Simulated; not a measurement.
# Angle-resolved view of WS2 on MoS2, part 3 of 3

On which sheet do the band edges of WS2 on MoS2 lie? Spin–orbit coupling is left out of the bands unless a step names it.

DFT, PBE, plane-wave PAW, default files, scalar-relativistic.

So far, gap on the k-mesh (eV): step 2 (relaxation) 1.41.

## (3) Bands by sheet (continued)

From the valence-band maximum. Planar mean, electrostatic potential against z:

z (Å), planar mean, electrostatic potential (eV) and a bar from the least value:
```
      0.0        5.6 ##############################
      0.5        5.6 ##############################
      1.0        5.6 ##############################
      1.5        5.6 ##############################
      2.0        5.6 ##############################
      2.5        5.6 ##############################
      3.0        5.6 ##############################
      3.5        5.6 ##############################
      4.0        5.6 ##############################
      4.5        5.5 ##############################
      5.0        5.4 ##############################
      5.5        4.6 #############################
      6.0        0.8 ########################
      6.5       -6.8 ##############
      7.0       -8.2 ############
      7.5       -6.9 ##############
      8.0      -15.5 ###
      8.5      -18.0 
      9.0       -8.8 ############
      9.5       -7.7 #############
     10.0       -7.8 #############
     10.5       -2.1 ####################
     11.0        3.9 ############################
     11.5        5.0 #############################
     12.0        4.8 #############################
     12.5        2.6 ##########################
     13.0       -5.2 ################
     13.5       -8.2 ############
     14.0       -7.0 ##############
     14.5      -12.1 #######
     15.0      -17.8 
     15.5      -12.0 ########
     16.0       -7.1 ##############
     16.5       -8.2 ############
     17.0       -5.0 #################
     17.5        2.7 ##########################
     18.0        5.0 #############################
     18.5        5.4 ##############################
     19.0        5.5 ##############################
     19.5        5.6 ##############################
     20.0        5.6 ##############################
     20.5        5.6 ##############################
     21.0        5.6 ##############################
     21.5        5.6 ##############################
     22.0        5.6 ##############################
     22.5        5.6 ##############################
     23.0        5.6 ##############################
```

The intensity has structure finer than the step of the table below, so its rows give means over 1 eV, whole bins alone (the curve runs from -16.7 to 1.47 eV). Peaks (eV: height): S K-beta -3.6: 91.1, -2.0: 99.8; S K-beta, E along x -3.5: 97.7; S K-beta, E along y -3.5: 97.7; S K-beta, E along z -4.3: 103, -2.0: 126; S L2,3 -12.6: 99.7.

Shapes are the site's partial DOS without matrix elements, which overweights lines from ligand s bands. The intensity by emission energy less the core level's binding energy, zero at the valence-band maximum; means over each step; values in % of the unpolarised maximum:

| emission energy less the core level's binding energy (eV) | S K-beta | S K-beta, E along x | S K-beta, E along y | S K-beta, E along z | S L2,3 | W L-beta5 | Mo L-beta2 |
| --- | --- | --- | --- | --- | --- | --- | --- |
| -16 | 0.535 | 0.504 | 0.504 | 0.599 | 1.46 | 10.6 | 3.13 |
| -15 | 0.942 | 0.833 | 0.833 | 1.16 | 6.06 | 13.9 | 4.96 |
| -14 | 1.94 | 1.76 | 1.76 | 2.29 | 21.2 | 17.9 | 9.38 |
| -13 | 3.23 | 2.99 | 2.99 | 3.72 | 74.7 | 21.5 | 17.4 |
| -12 | 2.10 | 1.89 | 1.89 | 2.52 | 36.9 | 23.1 | 17.1 |
| -11 | 1.44 | 1.41 | 1.41 | 1.50 | 3.85 | 23.7 | 10.3 |
| -10 | 1.74 | 1.76 | 1.76 | 1.70 | 1.42 | 25.7 | 8.25 |
| -9 | 2.58 | 2.66 | 2.66 | 2.41 | 0.770 | 30.8 | 9.42 |
| -8 | 4.72 | 4.99 | 4.99 | 4.18 | 0.524 | 40.0 | 13.8 |
| -7 | 14.5 | 16.0 | 16.0 | 11.6 | 0.782 | 53.8 | 26.0 |
| -6 | 51.2 | 56.8 | 56.8 | 39.9 | 2.69 | 70.2 | 53.9 |
| -5 | 69.0 | 69.8 | 69.8 | 67.4 | 4.50 | 85.0 | 76.6 |
| -4 | 84.7 | 80.5 | 80.5 | 93.0 | 6.39 | 95.4 | 92.6 |
| -3 | 82.4 | 85.9 | 85.9 | 75.4 | 1.97 | 99.6 | 99.2 |
| -2 | 93.5 | 81.8 | 81.8 | 117 | 3.23 | 97.2 | 95.9 |
| -1 | 53.9 | 44.6 | 44.6 | 72.6 | 1.64 | 87.3 | 91.0 |
| 0 | 15.0 | 12.4 | 12.4 | 20.4 | 0.396 | 70.0 | 52.6 |

Window up to 2.6 eV. Shell moments, by row:

| element | shell | occupied states an atom | centre of occupied part (eV) | rms width of occupied part (eV) | centre up to the window's top (eV) | rms width up to the window's top (eV) |
| --- | --- | --- | --- | --- | --- | --- |
| S | 3s | 1.765 | -11.83 | 3.04 | -11.62 | 3.457 |
| S | 3p | 4.261 | -3.548 | 1.944 | -2.874 | 2.601 |
| W | 6s | 0.6087 | -9.515 | 4.683 | -8.899 | 5.257 |
| W | 6p* | 0.3087 | -4.15 | 3.418 | -2.319 | 4.077 |
| W | 5d | 4.948 | -3.899 | 3.264 | -2.523 | 3.871 |
| Mo | 5s | 0.5182 | -9.89 | 4.664 | -8.804 | 5.629 |
| Mo | 5p* | 0.3179 | -4.203 | 3.474 | -2.386 | 4.123 |
| Mo | 4d | 5.185 | -3.774 | 3.091 | -1.744 | 3.758 |

The spectra weight each projected shell by its atomic cross section (Dirac–Hartree–Slater) and angular factor, for linear light with the analyser at 0° from the polarisation. Broadening, on top of any smearing of the DOS itself: a Gaussian of 0.3 eV and a Lorentzian of 0.05 eV plus 0.03 times the binding energy (full widths), Fermi edge at 300 K. Each atom is damped by exp[−depth/(λ cos θ)], θ = 0° from the normal, λ from the universal curve. Curves are cut 10 eV under the photon energy, above any shell that the free atom's threshold puts out of reach, or at the lower edge of the window: 11.2 eV at 21.2 eV, 16.8 eV at 150 eV, 16.8 eV at 1486.7 eV, 16.8 eV at 5950 eV and 16.8 eV at 9251.7 eV. A star in tables and legends marks shells that hold the states left over by the projection (1.2 % of the filled ones), a stand-in for orbitals that the files don't project on. Dipole terms alone, which is rough above 3 keV; no background, satellites or final-state effects.

Share of each shell in the spectrum's area (%), by photon energy:

| shell | 21.2 eV | 150 eV | 1486.7 eV | 5950 eV | 9251.7 eV |
| --- | --- | --- | --- | --- | --- |
| S 3s | 0.0 | 28.6 | 35.5 | 47.7 | 53.1 |
| S 3p | 44.6 | 63.6 | 15.7 | 4.3 | 2.9 |
| W 6s | 0.0 | 0.3 | 0.9 | 2.8 | 4.4 |
| W 5d | 36.7 | 4.1 | 33.3 | 38.8 | 34.1 |
| Mo 5s | 0.0 | 0.1 | 0.5 | 1.4 | 2.0 |
| Mo 4d | 18.4 | 3.2 | 13.9 | 4.4 | 2.8 |

Cross sections used, in Mb an electron:

| shell | 21.2 eV | 150 eV | 1486.7 eV | 5950 eV | 9251.7 eV |
| --- | --- | --- | --- | --- | --- |
| S 3s | - | 0.067 | 9.8e-4 | 3.4e-5 | 1.0e-5 |
| S 3p | 1.1 | 0.071 | 2.5e-4 | 2.5e-6 | 5.0e-7 |
| W 6s | 0.033 | 0.0060 | 2.4e-4 | 2.2e-5 | 9.4e-6 |
| W 5d | 5.5 | 0.012 | 0.0015 | 4.8e-5 | 1.2e-5 |
| Mo 5s | 0.022 | 0.0084 | 2.2e-4 | 1.5e-5 | 5.6e-6 |
| Mo 4d | 5.0 | 0.047 | 8.4e-4 | 8.0e-6 | 1.5e-6 |

Regions along c: top from 11.7 to 23.3 Å, bottom from 0.0 to 11.7 Å.

States with weight above 0.08 nearest the zero at K of the zone, within the window kept, -5.3 to 2.9 eV (levels that the program groups as degenerate share a row):

| E (eV) | weight, total | weight, top | weight, bottom |
| --- | --- | --- | --- |
| -3.84 | 1.00 | 0.31 | 0.69 |
| -3.43 | 1.00 | 0.93 | 0.07 |
| -3.25 | 1.00 | 0.07 | 0.93 |
| -2.73 | 1.00 | 0.52 | 0.48 |
| -2.35 | 1.00 | 0.47 | 0.53 |
| -0.35 | 1.00 | 0.01 | 0.99 |
| -0.13 | 1.00 | 0.99 | 0.01 |
| 1.41 | 1.00 | 0.00 | 1.00 |
| 1.79 | 1.00 | 1.00 | 0.00 |
| 2.65 | 1.00 | 0.09 | 0.91 |

States with weight above 0.08 nearest the zero at Γ of the zone, within the window kept, -5.3 to 2.9 eV (levels that the program groups as degenerate share a row):

| E (eV) | weight, total | weight, top | weight, bottom |
| --- | --- | --- | --- |
| -2.94 | 2.00 | 0.10 | 1.90 |
| -2.63 | 1.00 | 0.58 | 0.41 |
| -1.90 | 1.00 | 0.41 | 0.58 |
| -1.81 | 2.00 | 0.00 | 2.00 |
| -1.70 | 2.00 | 2.00 | 0.00 |
| -0.52 | 1.00 | 0.36 | 0.64 |
| 0.00 | 1.00 | 0.64 | 0.36 |
| 2.48 | 2.00 | 0.01 | 1.99 |
| 2.71 | 2.00 | 0.09 | 1.91 |
| 2.82 | 2.00 | 1.93 | 0.07 |

States with weight above 0.08 nearest the zero at M of the zone, within the window kept, -5.3 to 2.9 eV (levels that the program groups as degenerate share a row):

| E (eV) | weight, total | weight, top | weight, bottom |
| --- | --- | --- | --- |
| -3.51 | 1.00 | 0.09 | 0.91 |
| -2.52 | 1.00 | 0.56 | 0.44 |
| -2.10 | 1.00 | 0.44 | 0.56 |
| -1.35 | 1.00 | 0.95 | 0.05 |
| -1.27 | 1.00 | 0.05 | 0.95 |
| -1.13 | 1.00 | 0.69 | 0.31 |
| -0.90 | 1.00 | 0.31 | 0.69 |
| 1.98 | 1.00 | 0.00 | 1.00 |
| 2.48 | 1.00 | 0.01 | 0.99 |
| 2.83 | 1.00 | 1.00 | 0.00 |

The largest force component on a free atom is 0.113 eV/Å. The relaxation held a dispersion term that this run leaves out, so the two needn't agree; the term doesn't enter the levels.

## (4) Another try

In this try the input is made faulty on purpose, to show what that does.

This step: DFT, PBE, plane-wave PAW, default files, scalar-relativistic; changed: hamiltonian.hubbard = {"sites": [{"species": "Mo", "l": "d", "u_eff": 20.0}]}, scf.max_iter = 75.

The input, input.yaml:

```yaml
crystal:
  lattice:
    - [3.159, 0.0, 0.0]
    - [-1.5795, 2.7357742506, 0.0]
    - [0.0, 0.0, 23.3615070246]
  atoms:
    - { symbol: S, position: [0.0, 0.0, 0.7094353518] }
    - { symbol: W, position: [0.6666666667, 0.3333333333, 0.6419726949] }
    - { symbol: S, position: [0.0, 0.0, 0.5745825496] }
    - { symbol: S, position: [0.0, 0.0, 0.4236038849] }
    - { symbol: Mo, position: [0.6666666667, 0.3333333333, 0.3566636807] }
    - { symbol: S, position: [0.0, 0.0, 0.289646055] }
kpoints:
  mp_grid: { grid: [12, 12, 1] }
scf:
  occupations: { method: fermi_dirac, width: 0.02 }
  n_extra_bands: 8
  max_iter: 75
hamiltonian:
  xc: pbe
  pseudopotentials: { kind: paw }
  hubbard: { sites: [{ species: Mo, l: d, u_eff: 20.0 }] }
output:
  forces: true
  write_potential: true
  volumetric_format: []
  dos:
    projected: true
    de: 0.05
    e_range: [-30, 12]
    method: { smearing: { sigma: 0.12, scheme: gaussian } }
efield:
  axis: 3
  dipole_correction: true
```

Run with:

```
$ dft run input.yaml --threads 4 --pin off --max-ram 12288MiB --backend cpu --events-out ev --progress --plain --runs-dir out
```

Numbers of over 12 decimals in the logs are rounded to 6 here.

Log:

```text
S: projections on atomic orbitals take those of the free atom [Ne] 3s2 3p4, of charge +0.00 (hamiltonian.pseudopotentials.projection_atoms); the dataset's partial waves leave at most 1.6e-7 of an orbital's norm unspanned inside its sphere
W: projections on atomic orbitals take those of the free atom [Kr 4d10 4f14] 5s2 5p6 5d4 6s2, of charge +0.00 (hamiltonian.pseudopotentials.projection_atoms); the dataset's partial waves leave at most 6.5e-5 of an orbital's norm unspanned inside its sphere
Mo: projections on atomic orbitals take those of the free atom [Ar 3d10] 4s2 4p6 4d5 5s1, of charge +0.00 (hamiltonian.pseudopotentials.projection_atoms); the dataset's partial waves leave at most 6.0e-6 of an orbital's norm unspanned inside its sphere
[...]
Crystal: 6 atoms, lattice volume = 201.897 Å³
Basis set: ecut = 420 eV, 3883 PW (Γ), exchange–correlation on 48×48×320 points (8 copies of the dense FFT grid, shifted against one another)
Bands: 34, of which v1, the nominal top of the filled ones, is band 26 counted from 1 (25 counted from 0)
Symmetry: 6 space group operations
[...]
k-points: 19 of 144 (time reversal used)
[...]
SCF iter   1: F=—  HF=-18931.048229 eV  |F-HF|=—  |Δ(HF+E_count)|=         —  Δρ=5.17e-2  dr2=7.75e0  ethr=3.10e-3  p=-0.000 e·Å  D=-2.65e-7 V/Å  ΔV_dip=0.00 eV  dr2_dipole=5.47e-5  V_vac-E_F(+/−)=5.46/5.46 eV  ⟨swp⟩=10.3  Hψ=3731  notcnv=0
[...]
SCF iter  36: F=-18933.440286 eV  HF=-18933.440286 eV  |F-HF|=1.33e-8  |Δ(HF+E_count)|=   1.23e-8  Δρ=2.35e-6  dr2=2.66e-8  ethr=1.92e-10  p=0.002 e·Å  D=1.41e-3 V/Å  ΔV_dip=-0.03 eV  dr2_dipole=1.91e-9  V_vac-E_F(+/−)=5.18/5.22 eV  ⟨swp⟩=20.5  Hψ=6137  notcnv=0
SCF 1 converged in 36 iterations: F = -18933.440286 eV  dr2 = 2.66e-8
[...]
SCF converged after 36 iterations
Free energy (F): -18933.440286 eV
[...]
Internal energy: -18933.440286 eV  (E = F + TS)
E sigma→0 (E₀):  -18933.440286 eV
Fermi energy:    3.623055 eV
Dipole field:    D = 0.001349 V/Å  (p = 0.001505 e·Å, saw-weighted, corrected)
Work function:   Φ+ = 5.1845 eV   Φ− = 5.2160 eV
[...]
--- Forces (eV/Å), atoms counted from 1 ---
  atom   1  S      0.00000000     0.00000000     0.11033846
  atom   2  W      0.00000000    -0.00000000     0.05348079
  atom   3  S      0.00000000     0.00000000    -0.00964721
  atom   4  S     -0.00000000     0.00000000     1.83473327
  atom   5  Mo    -0.00000000     0.00000000    -0.03376854
  atom   6  S      0.00000000     0.00000000    -1.95515137
  max |Σ_I F_I| component: 1.46e-5 eV/Å
--- Band table (eV; the first three rows and the last of 19) ---
  k-point 0: bands = [... 22 lower, 1.5454, 2.8357, 2.8357, 3.0720, 4.8736, 4.8736, 6.0555, 6.0555, ... 4 higher]
  k-point 1: bands = [... 22 lower, 1.8027, 2.3731, 2.7820, 3.0159, 4.6156, 5.0331, 5.9084, 5.9591, ... 4 higher]
  k-point 2: bands = [... 22 lower, 1.4263, 1.8750, 2.6303, 2.7436, 4.3166, 5.4085, 5.5042, 5.8625, ... 4 higher]
  k-point 18: bands = [... 22 lower, 0.0632, 0.1273, 0.7561, 3.1135, 4.9114, 5.0360, 6.4038, 6.5173, ... 4 higher]
Occupation matrices written to <dir>
```

Wall time 12 s (4 threads of Arm Neoverse V1, shared host); peak memory 0.57 GiB.

Residual by cycle:

cycle, log10 residual and a bar from the least value:
```
        1        0.9 ##########################
        4        2.2 ##############################
        7        0.7 #########################
       11       -0.6 #####################
       14        0.0 #######################
       17       -1.5 ###################
       20       -2.0 #################
       23       -3.2 ##############
       26       -3.2 #############
       30       -3.9 ###########
       33       -4.9 ########
       36       -7.6
```

The run finished. A setting was moved off its sound value on purpose, so it serves as a test and not as the result.

The fault put into the input: an enormous or negative U (hamiltonian.hubbard).

The two runs compared:

| quantity | this run | sound run | difference |
| --- | --- | --- | --- |
| Fermi energy (eV) | 3.6231 | 3.8399 | -0.217 |
| gap on the k-mesh (eV) | 1.0564 | 1.4069 | -0.350 |
| share of occupied states in no projected shell (of the occupied states in the window) | 0.0123 | 0.0118 | 5.0e-4 |
| ionisation potential, upper face (eV) | 5.6933 | 5.5644 | 0.129 |
| upper vacuum level less the lowest empty level (Kohn–Sham affinity) (eV) | 4.6369 | 4.1575 | 0.479 |
| ionisation potential, lower face (eV) | 5.7262 | 5.583 | 0.143 |

The two runs differ clearly in the gap on the k-mesh: 1.06 eV against 1.41 eV.

## (5) Outcome

```
least gap of the main run, on its meshes and path            : 1.41 eV
ionisation potential, upper and lower face                   : 5.56 and 5.58 eV
strongest listed peak within 13 eV of the zero, at 1486.7 eV : 12.7 eV binding, mostly S 3s
strongest listed peak within 13 eV of the zero, at 21.2 eV   : 3.6 eV binding, led by S 3p
W 5d centre of the filled part                               : -3.90 eV (4.9 states an atom)
```

What this shows: WS2 on MoS2 has a gap of 1.41 eV. The valence top lies on both sheets and the conduction bottom on MoS2, so the sheets' states mix at an edge. Spin–orbit coupling, left out in this run, lifts the valence top at K by tenths of an eV in such sheets and can change this order. At 21.2 eV the valence spectrum has its highest listed peaks within 10.8 eV at 1.0 eV (W 5d), 2.2 eV (S 3p), 3.6 eV (mixed, S 3p leading), 4.5 eV (mixed, S 3p leading) and 5.7 eV (mixed, S 3p leading). At 1486.7 eV the valence spectrum has its highest listed peaks within 13 eV at 1.0 eV (W 5d), 2.2 eV (mixed, W 5d leading), 3.6 eV (mixed, W 5d leading), 4.5 eV (mixed, W 5d leading) and 12.7 eV (S 3s). The shell named is the one with most of the intensity, cross sections included, not always the one with most states there. In the main run, from 1486.7 eV towards hard X-rays the S 3s share grows by 18 points, as its cross section falls more slowly with photon energy than those of the shells it gains on. Spin–orbit coupling is left out, which matters for the heavy atoms here. Semilocal Kohn–Sham gaps are too small.

[Logs are printed without paths, hosts, clocks, repeated set-up lines and the standing remarks that a program may print on its own settings, such as how far it seeks lower states.]

[Hosts, paths, dates, database ids (printed as entryN), source tags and the programs' standing remarks are cut or masked in the printed files.]

[Maps of the electrostatic potential energy from the program leave out the sawtooth potential of an applied field or a dipole correction, so their vacuum need not be flat; work functions include it.]
